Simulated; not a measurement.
**AgBr/CaSe: band offsets and transmission through a thin layer**

Aim: the band alignment of AgBr/CaSe and what a thin layer of the second crystal passes. The lead is AgBr rock salt(001) and the layer set into it CaSe rock salt(001), on a common net of side 4.214 Å (+2.1 % and +0.0 % against typed lattice constants near PBE's). Layer spacings come from each crystal relaxed along the normal on that net, and the joins take the mean spacing. The first steps treat the bulk crystals alone. PBEsol has lattice constants of its own, so the true strain differs.

Program: an electronic-structure code. Level of theory: PBEsol DFT, plane waves, PAW files, in the first sound run; inputs show where later runs differ. Results are calculated unless marked as measured.

**1. Starting point**

Symmetry: Fm-3m, No. 225, cubic system. The conventional cell has a = 5.960 Å, b = 5.960 Å, c = 5.960 Å, α = 90.00°, β = 90.00°, γ = 90.00°. Se has 6 Ca at 2.98 Å nearest. Nearest to Ca lie 6 Se at 2.98 Å. Farther neighbours and most contacts between anions are not listed.

**2. Relaxing along the normal, strain -0.0001, crystal CaSe rock salt(001)**

The crystal is held to the common net and relaxed along the normal.

The input, input.yaml:

```yaml
crystal:
  lattice:
    - [4.214, 0.0, 0.0]
    - [0.0, 4.214, 0.0]
    - [0.0, 0.0, 5.9603528337]
  atoms:
    - { symbol: Se, position: [0.0, 0.0, 0.0] }
    - { symbol: Ca, position: [0.5, 0.5, 0.0] }
    - { symbol: Se, position: [0.5, 0.5, 0.5] }
    - { symbol: Ca, position: [0.0, 0.0, 0.5] }
kpoints:
  mp_grid: { grid: [6, 6, 4] }
scf:
  occupations: { method: fixed }
  max_iter: 120
hamiltonian:
  xc: pbesol
output: {}
relax:
  f_tol: 0.01
  max_steps: 40
  cell: { fix: [a, b, angles] }
```

On the command line:

```sh
dft run input.yaml --threads 8 --pin off --max-ram 20480MiB --backend cpu --events-out ev --progress --plain --runs-dir out
```

Numbers of over 12 decimals in the logs are rounded to 6 here.

Log:

```text
Engine: dft, aarch64-unknown-linux-gnu
Pseudopotentials: kind: paw
Pseudopotential: Se, paw, valence charge 16, recommended cutoff 420 eV (normal), Se.paw
Pseudopotential: Ca, paw, valence charge 10, recommended cutoff 420 eV (normal), Ca.paw
Functional definition: PBEsol
  exchange = pbesol_x
  correlation = pbesol_c
Crystal: 4 atoms, lattice volume = 105.843 Å³
Basis set: ecut = 420 eV, 2071 PW (Γ), exchange–correlation on 60×60×80 points (8 copies of the dense FFT grid, shifted against one another)
Bands: 32, of which v1, the nominal top of the filled ones, is band 26 counted from 1 (25 counted from 0)
Symmetry: 32 space group operations
Space group: I4/mmm (ITA 139), of the structure as read, at distance tolerance 4.7e-5 Å
k-points: 30 of 144
Non-local potential: Se, projectors of the file, l = 0: 2, l = 1: 2, l = 2: 3, l = 3: 1
Non-local potential: Ca, projectors of the file, l = 0: 3, l = 1: 2, l = 2: 2
PAW form: soft (Blöchl's): semilocal exchange-correlation on the pseudo side does not see the compensation charge
PAW frozen core: Se, regenerated for the run's functional, and the local potential with it (the file was generated under x = pbe(κ = 0.804, μ = 0.219515), c = pbe(β = 0.066725))
PAW frozen core: Ca, regenerated for the run's functional, and the local potential with it (the file was generated under x = pbe(κ = 0.804, μ = 0.219515), c = pbe(β = 0.066725))
PAW one-centre angular grid: Se, 590 points (default); XC on 64 Gauss nodes
PAW one-centre angular grid: Ca, 110 points (default); XC on 64 Gauss nodes
Initial density: superposition of atomic densities (neutral atoms: chi_scale 0, normalization atom), corrected by the library's trained network
Initial wavefunctions: pseudopotential atomic-orbital guess
Functional: x = pbesol(κ = 0.804, μ = 0.123457), c = pbesol(β = 0.046)
SCF iter   1: F=—  HF=-14444.049231 eV  |F-HF|=—  |Δ(HF+E_count)|=         —  Δρ=2.82e-3  dr2=1.20e-2  ethr=1.77e-3  ⟨swp⟩=4.5  Hψ=3707  notcnv=0  defer=102
preconditioner: auto → Resta (q_TF=auto, 2.424 Å⁻¹)  ε∞=3.9  [insulator: Δε(μ)=1.951 eV  Ē_g=8.517 eV  n_scr=28 (ndim 8)  ℏωp=14.4 eV  f_vac=0.002  ε∞_Penn≈3.9]
SCF iter   2: F=—  HF=-14444.045375 eV  |F-HF|=—  |Δ(HF+E_count)|=   3.86e-3  Δρ=1.45e-3  dr2=2.97e-3  ethr=2.31e-5  ⟨swp⟩=2.6  Hψ=1782  notcnv=0  defer=119
SCF iter   3: F=—  HF=-14444.044935 eV  |F-HF|=—  |Δ(HF+E_count)|=   4.40e-4  Δρ=4.09e-4  dr2=1.80e-4  ethr=5.71e-6  ⟨swp⟩=2.1  Hψ=1204  notcnv=0  defer=118
SCF iter   4: F=—  HF=-14444.044985 eV  |F-HF|=—  |Δ(HF+E_count)|=   5.00e-5  Δρ=1.27e-4  dr2=1.30e-5  ethr=3.46e-7  ⟨swp⟩=2.1  Hψ=1202  notcnv=0  defer=91
SCF iter   5: F=—  HF=-14444.044984 eV  |F-HF|=—  |Δ(HF+E_count)|=   1.07e-6  Δρ=2.37e-5  dr2=7.21e-7  ethr=2.50e-8  ⟨swp⟩=2.1  Hψ=1692  notcnv=0  defer=69
SCF iter   6: F=—  HF=-14444.044984 eV  |F-HF|=—  |Δ(HF+E_count)|=   8.48e-8  Δρ=9.20e-6  dr2=1.34e-7  ethr=1.92e-10  ⟨swp⟩=5.0  Hψ=3572  notcnv=0
SCF iter   7: F=-14444.044984 eV  HF=-14444.044984 eV  |F-HF|=1.73e-8  |Δ(HF+E_count)|=   2.42e-8  Δρ=2.56e-6  dr2=1.32e-8  ethr=1.92e-10  ⟨swp⟩=4.1  Hψ=3038  notcnv=0
SCF 1 converged in 7 iterations: F = -14444.044984 eV  dr2 = 1.32e-8
  greatest PAW one-centre occupation: 1.000 electrons in one spin orbital (limit 2), on the Se atom at site 2 (counted from 0), in its partial waves of l = 2
relax step   1: F+E_penalty+E_count = -14444.04498425 eV  Δ(F+E_penalty+E_count) = +0.000e0 eV  max|allowed force component| = 1.167e-29 eV/Å  Δτ_max = 0.0000 Å  P = -2.189 GPa  Ω = 105.843 Å³  fix = [a, b, alpha, beta, gamma]  reactions: a -2.183, b -2.183 GPa  (7 SCF iters, dr2 threshold 1.00e-7 eV, accepted)
Crystal: 4 atoms, lattice volume = 103.511 Å³
Basis set: ecut = 420 eV, 1983 PW (Γ), exchange–correlation on 60×60×80 points (8 copies of the dense FFT grid, shifted against one another)
Initial density: handed on by an earlier stage of this run
Initial wavefunctions: those handed on with the density
iter 1 solved again at ethr=1.11e-5 eV; its pass at ethr=3.10e-3 eV (dr2=5.77e-3 eV) is discarded
SCF iter   1: F=—  HF=-14444.062798 eV  |F-HF|=—  |Δ(HF+E_count)|=         —  Δρ=1.82e-3  dr2=6.21e-3  ethr=1.11e-5  ⟨swp⟩=2.3  Hψ=4673  notcnv=0  defer=84
automatic band count: iteration 1 solves 31 bands in place of 32: the levels show a gap, and the empty bands left out lie too high to hold charge; the band table lists the bands solved (type scf.n_extra_bands for more)
preconditioner: auto → Resta (q_TF=auto, 2.433 Å⁻¹)  ε∞=4.0  [insulator: Δε(μ)=1.896 eV  Ē_g=8.398 eV  n_scr=28 (ndim 8)  ℏωp=14.6 eV  f_vac=0.000  ε∞_Penn≈4.0]
SCF iter   2: F=—  HF=-14444.060980 eV  |F-HF|=—  |Δ(HF+E_count)|=   1.82e-3  Δρ=9.78e-4  dr2=1.74e-3  ethr=1.11e-5  ⟨swp⟩=2.6  Hψ=1163  notcnv=0  defer=88
SCF iter   3: F=—  HF=-14444.060367 eV  |F-HF|=—  |Δ(HF+E_count)|=   6.14e-4  Δρ=2.45e-4  dr2=9.55e-5  ethr=3.34e-6  ⟨swp⟩=3.0  Hψ=1756  notcnv=0  defer=88
SCF iter   4: F=—  HF=-14444.060332 eV  |F-HF|=—  |Δ(HF+E_count)|=   3.50e-5  Δρ=9.82e-5  dr2=1.41e-5  ethr=1.84e-7  ⟨swp⟩=2.0  Hψ=1688  notcnv=0  defer=63
SCF iter   5: F=—  HF=-14444.060331 eV  |F-HF|=—  |Δ(HF+E_count)|=   1.24e-6  Δρ=3.13e-5  dr2=9.90e-7  ethr=2.71e-8  ⟨swp⟩=2.0  Hψ=1680  notcnv=0  defer=65
SCF iter   6: F=-14444.060331 eV  HF=-14444.060331 eV  |F-HF|=2.20e-8  |Δ(HF+E_count)|=   5.02e-7  Δρ=4.81e-6  dr2=2.53e-8  ethr=7.69e-10  ⟨swp⟩=4.0  Hψ=3242  notcnv=0
SCF 2 converged in 6 iterations: F = -14444.060331 eV  dr2 = 2.53e-8
relax step   2: F+E_penalty+E_count = -14444.06033112 eV  Δ(F+E_penalty+E_count) = -1.535e-2 eV  max|allowed force component| = 8.123e-30 eV/Å  Δτ_max = 0.0000 Å  P = -1.128 GPa  Ω = 103.511 Å³  energy of the carried Pulay correction = +9.234e-5 eV  fix = [a, b, alpha, beta, gamma]  reactions: a -1.804, b -1.804 GPa  (6 SCF iters, dr2 threshold 4.00e-7 eV, accepted)
Crystal: 4 atoms, lattice volume = 103.725 Å³
iter 1 solved again at ethr=7.46e-8 eV; its pass at ethr=3.10e-3 eV (dr2=3.88e-5 eV) is discarded
SCF iter   1: F=—  HF=-14444.060469 eV  |F-HF|=—  |Δ(HF+E_count)|=         —  Δρ=1.74e-4  dr2=5.62e-5  ethr=7.46e-8  ⟨swp⟩=2.4  Hψ=3910  notcnv=0  defer=58
automatic band count: iteration 1 solves 30 bands in place of 32: the levels show a gap, and the empty bands left out lie too high to hold charge; the band table lists the bands solved (type scf.n_extra_bands for more)
preconditioner: auto → Resta (q_TF=auto, 2.432 Å⁻¹)  ε∞=4.1  [insulator: Δε(μ)=1.932 eV  Ē_g=8.235 eV  n_scr=28 (ndim 8)  ℏωp=14.6 eV  f_vac=0.000  ε∞_Penn≈4.1]
SCF iter   2: F=—  HF=-14444.060457 eV  |F-HF|=—  |Δ(HF+E_count)|=   1.24e-5  Δρ=9.41e-5  dr2=1.60e-5  ethr=7.46e-8  ⟨swp⟩=2.0  Hψ=1079  notcnv=0  defer=58
SCF iter   3: F=—  HF=-14444.060451 eV  |F-HF|=—  |Δ(HF+E_count)|=   5.78e-6  Δρ=2.24e-5  dr2=8.01e-7  ethr=3.07e-8  ⟨swp⟩=2.8  Hψ=1693  notcnv=0  defer=58
SCF iter   4: F=-14444.060451 eV  HF=-14444.060451 eV  |F-HF|=5.73e-8  |Δ(HF+E_count)|=   3.30e-7  Δρ=8.91e-6  dr2=1.17e-7  ethr=2.39e-10  ⟨swp⟩=4.9  Hψ=3503  notcnv=0
SCF 3 converged in 4 iterations: F = -14444.060451 eV  dr2 = 1.17e-7
relax step   3: F+E_penalty+E_count = -14444.06045062 eV  Δ(F+E_penalty+E_count) = -1.195e-4 eV  max|allowed force component| = 1.113e-29 eV/Å  Δτ_max = 0.0000 Å  P = -1.237 GPa  Ω = 103.725 Å³  energy of the carried Pulay correction = +8.376e-5 eV  fix = [a, b, alpha, beta, gamma]  reactions: a -1.840, b -1.840 GPa  (4 SCF iters, dr2 threshold 1.24e-7 eV, accepted)
Initial wavefunctions: pseudopotential atomic-orbital guess (no wavefunctions were taken with the density)
iter 1 solved again at ethr=8.36e-8 eV; its pass at ethr=3.10e-3 eV (dr2=4.35e-5 eV) is discarded
SCF iter   1: F=—  HF=-14444.060369 eV  |F-HF|=—  |Δ(HF+E_count)|=         —  Δρ=1.53e-5  dr2=1.48e-7  ethr=8.36e-8  ⟨swp⟩=3.1  Hψ=6489  notcnv=0  defer=114
preconditioner: auto → Resta (q_TF=auto, 2.432 Å⁻¹)  ε∞=3.9  [insulator: Δε(μ)=1.932 eV  Ē_g=8.609 eV  n_scr=28 (ndim 8)  ℏωp=14.6 eV  f_vac=0.000  ε∞_Penn≈3.9]
SCF iter   2: F=—  HF=-14444.060371 eV  |F-HF|=—  |Δ(HF+E_count)|=   1.97e-6  Δρ=8.50e-6  dr2=4.89e-8  ethr=2.84e-10  ⟨swp⟩=2.0  Hψ=1502  notcnv=0  defer=98
SCF iter   3: F=—  HF=-14444.060371 eV  |F-HF|=—  |Δ(HF+E_count)|=   2.33e-8  Δρ=1.65e-6  dr2=3.78e-9  ethr=9.40e-11  ⟨swp⟩=2.7  Hψ=1497  notcnv=0  defer=98
SCF iter   4: F=—  HF=-14444.060371 eV  |F-HF|=—  |Δ(HF+E_count)|=  2.76e-10  Δρ=6.06e-7  dr2=3.12e-10  ethr=7.28e-12  ⟨swp⟩=2.0  Hψ=1687  notcnv=0  defer=98
SCF iter   5: F=-14444.060371 eV  HF=-14444.060371 eV  |F-HF|=3.64e-12  |Δ(HF+E_count)|=  1.60e-10  Δρ=2.11e-7  dr2=3.19e-11  ethr=1.00e-12  ⟨swp⟩=2.9  Hψ=3892  notcnv=0
SCF 4 converged in 5 iterations: F = -14444.060371 eV  dr2 = 3.19e-11
relax step   4: F+E_penalty+E_count = -14444.06037143 eV  Δ(F+E_penalty+E_count) = +7.919e-5 eV  max|allowed force component| = 5.744e-30 eV/Å  Δτ_max = 0.0000 Å  P = -1.237 GPa  Ω = 103.725 Å³  fix = [a, b, alpha, beta, gamma]  reactions: a -1.840, b -1.840 GPa  stress off target by 3.04e-2 GPa on what of the cell is left free  SCF on the basis re-selected at this cell (its energy is not comparable with the rows above)  (5 SCF iters)
basis re-selected at this cell: Δ(F+E_penalty+E_count) = +7.919e-5 eV, ΔP = -0.000 GPa vs the last step (what re-selecting the basis moved, of the pressure what is left beyond the Pulay correction that the steps carried, after the strain that the cell walked since its last selection, with what the two solves' SCF thresholds leave and, on support functions, any second-order correction that the steps lacked; it is no m [...]
SCF converged after 5 iterations
Free energy (F): -14444.060371 eV
Harris-Foulkes:  -14444.060371 eV  (|F-HF|=3.64e-12)
Internal energy: -14444.060371 eV  (E = F + TS)
E sigma→0 (E₀):  -14444.060371 eV
Fermi energy:    6.948338 eV
--- Per-component energies (eV) ---
  E_band       = -1028.377634
  E_kinetic    = 795.856936
  E_local      = -6420.069107  (includes V_loc(G=0)·N_el)
  E_nonlocal   = -1058.298158
  E_hartree    = 2943.084222
  E_xc         = -480.882786
  E_vxc        = -540.250688  (∫ρ·V_xc dr)
  E_paw        = -5408.073760  (= ΣΔE_a)
  E_vpaw       = 308.216023  (= ΣTr[D̂ρ^β])
  E_aug_tail   = -0.001200  (compensation charges beyond the density's cutoff)
  E_ewald      = -4817.931007
  E_core_change = 2.254490  (= ΣΔE_core)
  E_smearing   = -0.000000  (= −TS)
  E_closure    = 0.000000  (closes the sum)
  Σ components = -14444.060371   (vs F -14444.060371, Δ=0.00e0)
--- Forces (eV/Å), atoms counted from 1 ---
  atom   1  Se     0.00000000     0.00000000     0.00000000
  atom   2  Ca     0.00000000    -0.00000000     0.00000000
  atom   3  Se     0.00000000     0.00000000     0.00000000
  atom   4  Ca    -0.00000000    -0.00000000     0.00000000
  max |Σ_I F_I| component: 1.98e-29 eV/Å
--- Stress (GPa, compression-positive) ---
       -1.839688       0.000000       0.000000
        0.000000      -1.839688       0.000000
        0.000000       0.000000      -0.030383
  P = ⅓ Tr σ = -1.2366 GPa (-12.366 kbar)
--- Relaxed structure (3 steps of the walk, 3 accepted, 1 SCFs on fresh bases) ---
  F+E_penalty+E_count = -14444.06037143 eV   max|allowed force component| = 5.744e-30 eV/Å   (the final SCF, on the basis selected at the relaxed cell)
  cell:  # Å, volume = 103.7254 Å³
    - [4.214, 0.0, 0.0]
    - [0.0, 4.214, 0.0]
    - [0.0, 0.0, 5.841117]
  atoms:
    - { symbol: Se, position: [0, 0, 0.0] }
    - { symbol: Ca, position: [0.5, 0.5, 0.0] }
    - { symbol: Se, position: [0.5, 0.5, 0.500000] }
    - { symbol: Ca, position: [0, 0, 0.500000] }
```

The job ended after 2.5 s (8 threads of Arm Neoverse V2, shared host; peak memory 0.5 GiB).

Step by step:

| step | energy less that of the first step (eV) | largest force component (eV/Å) | pressure (GPa) | volume (Å³) |
| --- | --- | --- | --- | --- |
| 1 | 0.0000 | 0.0000 | -2.19 | 105.84 |
| 2 | -0.0153 | 0.0000 | -1.13 | 103.51 |
| 3 | -0.0155 | 0.0000 | -1.24 | 103.73 |
| 4* | -0.0154 | 0.0000 | -1.24 | 103.73 |

Relaxation steps marked * repeat the geometry before them on a plane-wave basis chosen anew for their cell, so energy and pressure can jump there.

The run keeps the 32 symmetry operations that it works with, so distortions that break them were not tested.

| cell as run | before | after | change |
| --- | --- | --- | --- |
| a (Å) | 4.214 | 4.214 | +0.0 % |
| b (Å) | 4.214 | 4.214 | +0.0 % |
| c (Å) | 5.960 | 5.841 | -2.0 % |
| volume (Å³/atom) | 26.46 | 25.93 | -2.0 % |

The relaxed structure:

```xyz
4
Lattice="4.2140 0.0000 0.0000 0.0000 4.2140 0.0000 0.0000 0.0000 5.8411" Properties=species:S:1:pos:R:3 pbc="T T T"
Se    0.0000    0.0000    0.0000
Ca    2.1070    2.1070    0.0000
Se    2.1070    2.1070    2.9206
Ca    0.0000    0.0000    2.9206
```

Numbers from this step:

```
free energy  : -14444.0604 eV
Fermi energy : 6.948 eV
pressure     : -1.237 GPa
```

The cell shrank by 2.0 % in volume.

**3. The bulk crystal and its band edges, strain -0.0001, crystal CaSe rock salt(001)**

The band edges of this cell are searched, off the mesh as well.

Edit input.yaml of step 2 so:

```diff
@@ -4,3 +4,3 @@
     - [0.0, 4.214, 0.0]
-    - [0.0, 0.0, 5.9603528337]
+    - [0.0, 0.0, 5.8411165165]
   atoms:
@@ -12,2 +12,3 @@
   mp_grid: { grid: [6, 6, 4] }
+  band_path: { path: [VBM, CBM], npoints: 24 }
 scf:
@@ -17,6 +18,7 @@
   xc: pbesol
-output: {}
-relax:
-  f_tol: 0.01
-  max_steps: 40
-  cell: { fix: [a, b, angles] }
+output:
+  eigenvalues: true
+checkpoint:
+  write: CaSe.run
+  compress: false
+  write_wavefunctions: false
```

Log:

```text
[...]
Crystal: 4 atoms, lattice volume = 103.725 Å³
Basis set: ecut = 420 eV, 1983 PW (Γ)
Bands: 32, of which v1, the nominal top of the filled ones, is band 26 counted from 1 (25 counted from 0)
Symmetry: 32 space group operations
[...]
k-points: 30 of 144
[...]
SCF iter   1: F=—  HF=-14444.064642 eV  |F-HF|=—  |Δ(HF+E_count)|=         —  Δρ=2.83e-3  dr2=1.15e-2  ethr=1.77e-3  ⟨swp⟩=4.5  Hψ=3704  notcnv=0  defer=99
[...]
SCF iter   7: F=-14444.060351 eV  HF=-14444.060351 eV  |F-HF|=1.10e-8  |Δ(HF+E_count)|=   6.53e-8  Δρ=2.23e-6  dr2=9.18e-9  ethr=1.92e-10  ⟨swp⟩=3.1  Hψ=2136  notcnv=0
SCF 1 converged in 7 iterations: F = -14444.060351 eV  dr2 = 9.18e-9
[...]
NSCF: frozen V_eff on 40 k-points
[...]
SCF converged after 7 iterations
Free energy (F): -14444.060351 eV
[...]
Internal energy: -14444.060351 eV  (E = F + TS)
E sigma→0 (E₀):  -14444.060351 eV
Fermi energy:    6.948278 eV
[...]
--- Band table (eV; the first three rows and the last of 30) ---
  k-point 0: bands = [... 22 lower, 5.9515, 6.9403, 6.9403, 6.9483, 8.8803, 10.0985, 10.5582, 10.5582, ... 2 higher]
  k-point 1: bands = [... 22 lower, 6.0288, 6.0288, 6.6866, 6.6866, 9.0766, 10.3206, 10.6049, 11.1481, ... 2 higher]
  k-point 2: bands = [... 22 lower, 6.2821, 6.2821, 6.2821, 6.2821, 9.6205, 9.6205, 11.2342, 11.2342, ... 2 higher]
  k-point 29: bands = [... 22 lower, 4.9286, 4.9286, 5.1944, 5.1944, 11.3915, 11.3915, 11.3915, 11.3915, ... 2 higher]
```

It took 2.8 s on 8 threads; peak memory 0.47 GiB; 18 s of CPU time.

Reading the cycles: dr2 is the Hartree energy of the density residual (eV), the measure of convergence; HF is the Harris–Foulkes estimate of the energy, which meets the free energy F at convergence.

This step gave:

| Item | Value |
| --- | --- |
| gap on the k-mesh | 1.932 eV |
| gap on path | 1.932 eV, by band count; negative where bands overlap |
| edge places on path | 0, 0 1/A along the path |

Levels at VBM (eV): -2.51, -1.00, -1.00, -0.01, -0.01, 0.00, 1.93, 3.15, 3.61, 3.61, 3.74, 4.22.

The searched edges give 1.93 eV, as on the mesh.

[end of part 1 of 5]

[Logs are printed without paths, hosts, clocks, repeated set-up lines and the standing remarks that a program may print on its own settings, such as how far it seeks lower states.]

[Hosts, paths, dates, database ids (printed as entryN), source tags and the programs' standing remarks are cut or masked in the printed files.]
